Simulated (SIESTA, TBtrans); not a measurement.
**9 atomic layers of InP(001), P-terminated, between Ag(100) leads (relaxed at zero bias, lead layers held): electron transport**

A study of how the conductance of 9 atomic layers of InP(001), P-terminated, between Ag(100) leads (relaxed at zero bias, lead layers held) changes with the level of theory. The current runs along the third cell vector; the first and last atoms are layers of the leads.

Main program and level: SIESTA 5.4.2 and TBtrans 5.4.2; PBE, numerical atomic orbitals (DZP), PseudoDojo norm-conserving files converted to PSML; other levels are named step by step, in the first sound run; inputs show where later runs differ.

**1. Set-up**

The cell holds 35 atoms: 26 Ag, 5 P and 4 In. Its edges and angles: a = 4.150 Å, b = 4.150 Å, c = 40.117 Å, α = 90.0°, β = 90.0°, γ = 90.0°. Regions: left electrode layer, 8 atoms (8 Ag); scattering region, 19 atoms (10 Ag, 5 P and 4 In); right electrode layer, 8 atoms (8 Ag). The structure's axis is c.

**2. Relaxation with the leads held**

Contact distances set the coupling to the leads, so they are relaxed before any transport step; the lead layers are held so that they stay copies of the electrode cell.

RELAX.fdf reads:

```
SystemLabel RELAX
NumberOfAtoms 35
NumberOfSpecies 3
%block ChemicalSpeciesLabel
  1 47 Ag
  2 15 P
  3 49 In
%endblock ChemicalSpeciesLabel
LatticeConstant 1.0 Ang
%block LatticeVectors
  4.150000 0.000000 0.000000
  0.000000 4.150000 0.000000
  0.000000 0.000000 40.117114
%endblock LatticeVectors
AtomicCoordinatesFormat Ang
%block AtomicCoordinatesAndAtomicSpecies
  0.000000 0.000000 1.037500 1
  2.075000 2.075000 1.037500 1
  2.075000 0.000000 3.112500 1
  0.000000 2.075000 3.112500 1
  0.000000 0.000000 5.187500 1
  2.075000 2.075000 5.187500 1
  2.075000 0.000000 7.262500 1
  0.000000 2.075000 7.262500 1
  0.000000 0.000000 9.337500 1
  2.075000 2.075000 9.337500 1
  2.075000 0.000000 11.412500 1
  0.000000 2.075000 11.412500 1
  0.000000 0.000000 12.979145 2
  2.075000 0.000000 14.489623 3
  2.075000 2.075000 16.000101 2
  0.000000 2.075000 17.510579 3
  0.000000 0.000000 19.021057 2
  2.075000 0.000000 20.531535 3
  2.075000 2.075000 22.042013 2
  0.000000 2.075000 23.552491 3
  0.000000 0.000000 25.062969 2
  2.075000 0.000000 26.629614 1
  0.000000 2.075000 26.629614 1
  0.000000 0.000000 28.704614 1
  2.075000 2.075000 28.704614 1
  2.075000 0.000000 30.779614 1
  0.000000 2.075000 30.779614 1
  0.000000 0.000000 32.854614 1
  2.075000 2.075000 32.854614 1
  2.075000 0.000000 34.929614 1
  0.000000 2.075000 34.929614 1
  0.000000 0.000000 37.004614 1
  2.075000 2.075000 37.004614 1
  2.075000 0.000000 39.079614 1
  0.000000 2.075000 39.079614 1
%endblock AtomicCoordinatesAndAtomicSpecies
XC.Functional GGA
XC.Authors PBE
PAO.BasisSize DZP
PAO.EnergyShift 0.01 Ry
PAO.SplitNorm 0.15
Mesh.Cutoff 200 Ry
ElectronicTemperature 1200 K
Spin non-polarized
MaxSCFIterations 100
SCF.MustConverge false
SCF.DM.Tolerance 0.001
SCF.H.Tolerance 0.01 eV
SCF.Mixer.Method Pulay
SCF.Mixer.Weight 0.1
SCF.Mixer.History 8
WriteMullikenPop 1
%block kgrid.MonkhorstPack
  3 0 0 0.0
  0 3 0 0.0
  0 0 1 0.0
%endblock kgrid.MonkhorstPack
MD.TypeOfRun Broyden
MD.Steps 14
MD.MaxForceTol 0.1 eV/Ang
MD.MaxDispl 0.15 Ang
Geometry.Must.Converge false
WriteForces true
WriteMDXmol true
%block Geometry.Constraints
  atom [1 -- 8]
  atom [28 -- 35]
%endblock Geometry.Constraints
```

Run with:

```sh
OMP_NUM_THREADS=1 mpirun -n 4 siesta RELAX.fdf > relax.out
```

The program printed:

```text
[set-up: chosen lines alone; mixer, timer, moment and ruler lines and repeats of a warning are left out throughout]
                           *  WELCOME TO SIESTA  *
reinit: Reading from file RELAX.fdf
reinit: System Label: RELAX
Semicore shell(s) with  8 electrons included in the valence for Ag
Semicore shell(s) with 10 electrons included in the valence for In
%block PAO.Basis                 # Define Basis set
# WARNING: This information might be incomplete!
Ag                    5                    # Species label, number of l-shells
 n=4   0   1                         # n, l, Nzeta
   2.481
   1.000
 n=5   0   2                         # n, l, Nzeta
   6.899      5.057
   1.000      1.000
 n=4   1   1                         # n, l, Nzeta
   2.799
   1.000
 n=5   1   1                         # n, l, Nzeta
   6.899
   1.000
 n=4   2   2                         # n, l, Nzeta
   4.369      2.859
   1.000      1.000
P                     2                    # Species label, number of l-shells
 n=3   0   2                         # n, l, Nzeta
   4.859      3.414
   1.000      1.000
 n=3   1   2 P   1                   # n, l, Nzeta, Polarization, NzetaPol
   6.081      4.321
   1.000      1.000
In                    4                    # Species label, number of l-shells
 n=5   0   2                         # n, l, Nzeta
   6.130      4.466
   1.000      1.000
 n=5   1   2                         # n, l, Nzeta
   8.345      6.217
   1.000      1.000
 n=4   2   1                         # n, l, Nzeta
   3.597
   1.000
 n=5   2   1                         # n, l, Nzeta
   8.345
   1.000
%endblock PAO.Basis
siesta: System type = bulk
initatomlists: Number of atoms, orbitals, and projectors:     35   631   630
redata: Spin configuration                          = none
redata: Mesh Cutoff                                 =   200.0000 Ry
redata: Max. number of SCF Iter                     =      100
Total number of electrons:   571.000000
siesta: k-grid: Number of k-points = 5
  [ 1 -- 8 ]
  [ 28 -- 35 ]
                        Begin Broyden opt. move =      0
Attempting to read DM from file... Failed...
InitMesh: MESH = 36 x 36 x 360 = 466560
InitMesh: Mesh cutoff (required, used) =   200.000   207.975 Ry
[...]
iscf     Eharris(eV)        E_KS(eV)     FreeEng(eV)     dDmax    Ef(eV) dHmax(eV)
   scf:    1  -112794.686699  -116154.320585  -116154.886491  1.366977 -1.091032274.039782
   scf:    2   603838.285990   111879.597426   111879.055089 44.763281  0.972836**********
   scf:    3  -114382.085450  -116992.406190  -116993.119382 45.180984 -1.691875121.343533
   scf:    4  -117725.289639  -117723.964706  -117724.411349  0.378872 -1.857539 40.217279
   scf:    5  -117796.647596  -117772.355560  -117772.948425  0.143476 -1.954748 29.370105
   scf:    6  -117718.812842  -117780.389048  -117780.856272  0.353759 -2.262033 36.924351
   scf:    7  -117790.651765  -117791.572733  -117792.037333  0.039329 -2.280164 27.051026
   scf:    8  -117781.954180  -117808.182643  -117808.701040  0.173400 -2.411336 17.701795
   scf:    9  -117788.037576  -117799.797810  -117800.327641  0.073765 -2.494775 27.162412
   scf:   10  -117818.883471  -117812.044433  -117812.573548  0.036411 -2.482574 11.303206
   scf:   11  -117815.124051  -117813.904577  -117814.429885  0.012036 -2.512250  5.629953
   scf:   12  -117814.761277  -117814.491190  -117815.020584  0.015290 -2.575280  2.279456
[... 52 or more further cycles, with the geometry moves between them ...]
   scf:   14  -117814.782103  -117814.782129  -117815.300752  0.000067 -2.609034  0.009924
SCF Convergence by DM+H criterion
max |DM_out - DM_in|         :     0.0000674848
max |H_out - H_in|      (eV) :     0.0099236027
SCF cycle converged after 14 iterations
[...]
siesta: E_KS(eV) =          -117814.7821
[...]
Max    0.133669    constrained
[...]
Begin Broyden opt. move =      4
[...]
InitMesh: MESH = 36 x 36 x 360 = 466560
InitMesh: Mesh cutoff (required, used) =   200.000   207.975 Ry
[...]
iscf     Eharris(eV)        E_KS(eV)     FreeEng(eV)     dDmax    Ef(eV) dHmax(eV)
   scf:    1  -117814.488517  -117814.690361  -117815.204173  0.018823 -2.620104  2.217476
   scf:    2  -115106.748411  -116915.414650  -116915.804968  0.668690 -2.482209199.947828
   scf:    3  -117819.635551  -117814.702217  -117815.222201  0.666961 -2.608928  2.137372
   scf:    4  -117814.447568  -117814.706779  -117815.223672  0.009424 -2.612462  1.862849
   scf:    5  -117814.809879  -117814.780876  -117815.298157  0.001958 -2.612358  0.694256
   scf:    6  -117814.793540  -117814.789557  -117815.306241  0.001473 -2.611546  0.364498
   scf:    7  -117814.780880  -117814.789367  -117815.306231  0.000849 -2.609375  0.391518
   scf:    8  -117814.792109  -117814.790914  -117815.307901  0.000171 -2.609670  0.259709
   scf:    9  -117814.792247  -117814.791770  -117815.308908  0.000282 -2.609911  0.123252
   scf:   10  -117814.791975  -117814.791938  -117815.309156  0.000210 -2.610138  0.036428
   scf:   11  -117814.791874  -117814.791917  -117815.309182  0.000114 -2.610247  0.005066
SCF Convergence by DM+H criterion
max |DM_out - DM_in|         :     0.0001140078
max |H_out - H_in|      (eV) :     0.0050657694
SCF cycle converged after 11 iterations
[...]
siesta: E_KS(eV) =          -117814.7919
[...]
Max    0.066642    constrained
[...]
outcoor: Relaxed atomic coordinates (Ang):
[...]
siesta: Final energy (eV):
siesta:  Band Struct. =  -16950.012735
siesta:       Kinetic =   42359.523288
siesta:       Hartree =  242314.594565
siesta:         Edftu =       0.000000
siesta:       Eso     =       0.000000
siesta:    Ext. field =       0.000000
siesta:         Exch. =  -17780.431874
siesta:         Corr. =   -1057.320857
siesta:     Bulk bias =       0.000000
siesta:   Exch.-corr. =  -18837.752731
siesta:  Ion-electron = -528668.814440
siesta:       Ion-ion =  145017.657400
siesta:       Ekinion =       0.000000
siesta: D3 dispersion =       0.000000
siesta:         Total = -117814.791917
siesta:         Fermi =      -2.610247
[...]
WARNING: BASIS_ENTHALPY and BASIS_HARRIS_ENTHALPY files are deprecated. They will be removed in future releases.
[...]
Job completed
Job completed
```

The job ended after 4 min (4 MPI ranks of Arm Neoverse V1, shared host; peak memory 1.1 GiB).

Relaxation path:

```
step  energy less that of the first step (eV)
   1                                   0.0000
   2                                  -0.0301
   3                                  -0.1036
   4                                  -0.1643
```

The atoms that moved most (Å):

```
atom     dx     dy      dz  length
Ag11  0.000  0.000  -0.144   0.144
Ag23  0.000  0.000   0.142   0.142
Ag12  0.000  0.000   0.119   0.119
Ag22  0.000  0.000  -0.118   0.118
In20  0.000  0.000  -0.046   0.046
In14  0.000  0.000   0.046   0.046
Ag25  0.000  0.000   0.045   0.045
Ag10  0.000  0.000  -0.039   0.039
```

Final coordinates:

```xyz
35
Lattice="4.1500 0.0000 0.0000 0.0000 4.1500 0.0000 0.0000 0.0000 40.1171" Properties=species:S:1:pos:R:3 pbc="T T T"
Ag    0.0000    0.0000    1.0375
Ag    2.0750    2.0750    1.0375
Ag    2.0750    0.0000    3.1125
Ag    0.0000    2.0750    3.1125
Ag    0.0000    0.0000    5.1875
Ag    2.0750    2.0750    5.1875
Ag    2.0750    0.0000    7.2625
Ag    0.0000    2.0750    7.2625
Ag    0.0000    0.0000    9.3078
Ag    2.0750    2.0750    9.2988
Ag    2.0750    0.0000   11.2686
Ag    0.0000    2.0750   11.5314
P     0.0000    0.0000   12.9768
In    2.0750    0.0000   14.5357
P     2.0750    2.0750   16.0262
In    0.0000    2.0750   17.5197
P     0.0000    0.0000   19.0206
In    2.0750    0.0000   20.5220
P     2.0750    2.0750   22.0156
In    0.0000    2.0750   23.5062
P     0.0000    0.0000   25.0662
Ag    2.0750    0.0000   26.5118
Ag    0.0000    2.0750   26.7714
Ag    0.0000    0.0000   28.7409
Ag    2.0750    2.0750   28.7501
Ag    2.0750    0.0000   30.7944
Ag    0.0000    2.0750   30.7969
Ag    0.0000    0.0000   32.8546
Ag    2.0750    2.0750   32.8546
Ag    2.0750    0.0000   34.9296
Ag    0.0000    2.0750   34.9296
Ag    0.0000    0.0000   37.0046
Ag    2.0750    2.0750   37.0046
Ag    2.0750    0.0000   39.0796
Ag    0.0000    2.0750   39.0796
```

Numbers from this step:

```
free energy                            : -117815.3092 eV
Fermi energy                           : -2.610 eV
orbitals                               : 631
largest force component on a free atom : 0.06664 eV/Å
geometry steps                         : 5
```

The path lists 4 of the run's 5 geometries; the energy of the last one is missing from the table. From the first geometry to the last the energy changes by -0.174 eV.

**3. The electrode**

This step: PBE, numerical atomic orbitals (DZP), PseudoDojo norm-conserving files converted to PSML; periodic bulk run (SIESTA 5.4.2).

System of this step: principal layer of the lead. The cell holds 8 atoms: 8 Ag. Its edges and angles: a = 4.150 Å, b = 4.150 Å, c = 8.300 Å, α = 90.0°, β = 90.0°, γ = 90.0°. The structure's axis is c.

The half-infinite leads enter through self-energies, which come from the Hamiltonian of one bulk principal layer. This run also gives the lead's Fermi level, to which the junction is matched.

ELEC.fdf reads:

```
SystemLabel ELEC
NumberOfAtoms 8
NumberOfSpecies 3
%block ChemicalSpeciesLabel
  1 47 Ag
  2 15 P
  3 49 In
%endblock ChemicalSpeciesLabel
LatticeConstant 1.0 Ang
%block LatticeVectors
  4.150000 0.000000 0.000000
  0.000000 4.150000 0.000000
  0.000000 0.000000 8.300000
%endblock LatticeVectors
AtomicCoordinatesFormat Ang
%block AtomicCoordinatesAndAtomicSpecies
  0.000000 0.000000 1.037500 1
  2.075000 2.075000 1.037500 1
  2.075000 0.000000 3.112500 1
  0.000000 2.075000 3.112500 1
  0.000000 0.000000 5.187500 1
  2.075000 2.075000 5.187500 1
  2.075000 0.000000 7.262500 1
  0.000000 2.075000 7.262500 1
%endblock AtomicCoordinatesAndAtomicSpecies
XC.Functional GGA
XC.Authors PBE
PAO.BasisSize DZP
PAO.EnergyShift 0.01 Ry
PAO.SplitNorm 0.15
Mesh.Cutoff 300 Ry
ElectronicTemperature 300 K
Spin non-polarized
MaxSCFIterations 200
SCF.MustConverge true
SCF.DM.Tolerance 0.0001
SCF.H.Tolerance 0.001 eV
SCF.Mixer.Method Pulay
SCF.Mixer.Weight 0.05
SCF.Mixer.History 10
WriteMullikenPop 1
%block kgrid.MonkhorstPack
  6 0 0 0.0
  0 6 0 0.0
  0 0 12 0.0
%endblock kgrid.MonkhorstPack
Diag.ParallelOverK true
TS.HS.Save true
TS.DE.Save true
```

Run with:

```sh
OMP_NUM_THREADS=1 mpirun -n 4 siesta ELEC.fdf > periodic.lead.out
```

The program printed:

```text
[set-up: chosen lines alone; mixer, timer, moment and ruler lines and repeats of a warning are left out throughout]
                           *  WELCOME TO SIESTA  *
reinit: Reading from file ELEC.fdf
reinit: System Label: ELEC
Semicore shell(s) with  8 electrons included in the valence for Ag
Semicore shell(s) with 10 electrons included in the valence for In
%block PAO.Basis                 # Define Basis set
# WARNING: This information might be incomplete!
Ag                    5                    # Species label, number of l-shells
 n=4   0   1                         # n, l, Nzeta
   2.481
   1.000
 n=5   0   2                         # n, l, Nzeta
   6.899      5.057
   1.000      1.000
 n=4   1   1                         # n, l, Nzeta
   2.799
   1.000
 n=5   1   1                         # n, l, Nzeta
   6.899
   1.000
 n=4   2   2                         # n, l, Nzeta
   4.369      2.859
   1.000      1.000
P                     2                    # Species label, number of l-shells
 n=3   0   2                         # n, l, Nzeta
   4.859      3.414
   1.000      1.000
 n=3   1   2 P   1                   # n, l, Nzeta, Polarization, NzetaPol
   6.081      4.321
   1.000      1.000
In                    4                    # Species label, number of l-shells
 n=5   0   2                         # n, l, Nzeta
   6.130      4.466
   1.000      1.000
 n=5   1   2                         # n, l, Nzeta
   8.345      6.217
   1.000      1.000
 n=4   2   1                         # n, l, Nzeta
   3.597
   1.000
 n=5   2   1                         # n, l, Nzeta
   8.345
   1.000
%endblock PAO.Basis
siesta: System type = bulk
initatomlists: Number of atoms, orbitals, and projectors:      8   152   144
redata: Spin configuration                          = none
redata: Mesh Cutoff                                 =   300.0000 Ry
redata: Max. number of SCF Iter                     =      200
Total number of electrons:   152.000000
siesta: k-grid: Number of k-points = 240
Attempting to read DM from file... Failed...
InitMesh: MESH = 48 x 48 x 90 = 207360
InitMesh: Mesh cutoff (required, used) =   300.000   324.961 Ry
[...]
iscf     Eharris(eV)        E_KS(eV)     FreeEng(eV)     dDmax    Ef(eV) dHmax(eV)
   scf:    1   -33626.765966   -33702.367965   -33702.377704  1.337438 -0.231572 13.179161
   scf:    2   -33720.193649   -33711.501987   -33711.512047  0.179377 -0.526206 11.363731
   scf:    3   -33748.043763   -33737.054961   -33737.061455  0.850529 -1.933627  0.555335
   scf:    4   -33736.408120   -33736.864621   -33736.870431  0.087527 -2.103785  1.002022
   scf:    5   -33737.217442   -33737.090571   -33737.097038  0.108393 -2.141066  0.178286
   scf:    6   -33737.091818   -33737.094392   -33737.100808  0.011917 -2.100508  0.074583
   scf:    7   -33737.095800   -33737.095522   -33737.101974  0.007305 -2.106330  0.007786
mix: Pulay -- inversion failed, > SVD [rank/size] 3 / 6
   scf:    8   -33737.095524   -33737.095523   -33737.101975  0.000057 -2.106058  0.007202
   scf:    9   -33737.095532   -33737.095528   -33737.101979  0.000145 -2.106015  0.005878
   scf:   10   -33737.095534   -33737.095531   -33737.101982  0.000119 -2.105980  0.004802
   scf:   11   -33737.095535   -33737.095533   -33737.101983  0.000097 -2.105953  0.003923
   scf:   12   -33737.095536   -33737.095535   -33737.101985  0.000100 -2.105977  0.003268
   scf:   13   -33737.095541   -33737.095539   -33737.101987  0.000335 -2.105829  0.000022
   scf:   14   -33737.095539   -33737.095539   -33737.101987  0.000000 -2.105829  0.000021
SCF Convergence by DM+H criterion
max |DM_out - DM_in|         :     0.0000002941
max |H_out - H_in|      (eV) :     0.0000211428
SCF cycle converged after 14 iterations
[...]
siesta: E_KS(eV) =           -33737.0955
[...]
Max    0.000479    constrained
[...]
siesta: Final energy (eV):
siesta:  Band Struct. =   -4818.943454
siesta:       Kinetic =   11528.622797
siesta:       Hartree =    7948.866836
siesta:         Edftu =       0.000000
siesta:       Eso     =       0.000000
siesta:    Ext. field =       0.000000
siesta:         Exch. =   -4763.548441
siesta:         Corr. =    -275.729129
siesta:     Bulk bias =       0.000000
siesta:   Exch.-corr. =   -5039.277570
siesta:  Ion-electron =  -28027.602796
siesta:       Ion-ion =  -20147.704805
siesta:       Ekinion =       0.000000
siesta: D3 dispersion =       0.000000
siesta:         Total =  -33737.095539
siesta:         Fermi =      -2.105829
[...]
WARNING: BASIS_ENTHALPY and BASIS_HARRIS_ENTHALPY files are deprecated. They will be removed in future releases.
[...]
Mulliken Atomic Populations:
Atom #   charge [q] valence [e]  Species
     1    -0.000000   19.000000  Ag
     2     0.000000   19.000000  Ag
     3    -0.000000   19.000000  Ag
     4     0.000000   19.000000  Ag
     5    -0.000000   19.000000  Ag
     6     0.000000   19.000000  Ag
     7    -0.000000   19.000000  Ag
     8     0.000000   19.000000  Ag
--------------------
 Total    -0.000000
[...]
Job completed
Job completed
```

Elapsed: 26 s, on 4 MPI ranks; peak memory 0.82 GiB.

Numbers from this step:

| Item | Value |
| --- | --- |
| free energy | -33737.1020 eV |
| Fermi energy | -2.106 eV |
| orbitals | 152 |
| largest coupling past the next principal layer | 0 eV |

SIESTA lists orbital radii in bohr. The longest on the lead's atoms, 6.90 bohr, is 3.65 Å, so two such orbitals overlap up to 7.30 Å; the nearest atoms of layers two apart are 10.58 Å apart. The projectors of the pseudopotentials let the Hamiltonian reach a little farther than the overlap.

A principal layer may touch only the next one. The stored Hamiltonian has no element past the next layer.

(Continued in part 2 of 3.)

[Logs are printed without paths, hosts, clocks, repeated set-up lines and the standing remarks that a program may print on its own settings, such as how far it seeks lower states.]

[Hosts, paths, dates, database ids (printed as entryN), source tags and the programs' standing remarks are cut or masked in the printed files.]

[The hand estimate by Mott's formula is printed only where it lies within 25 % of the full integral.]
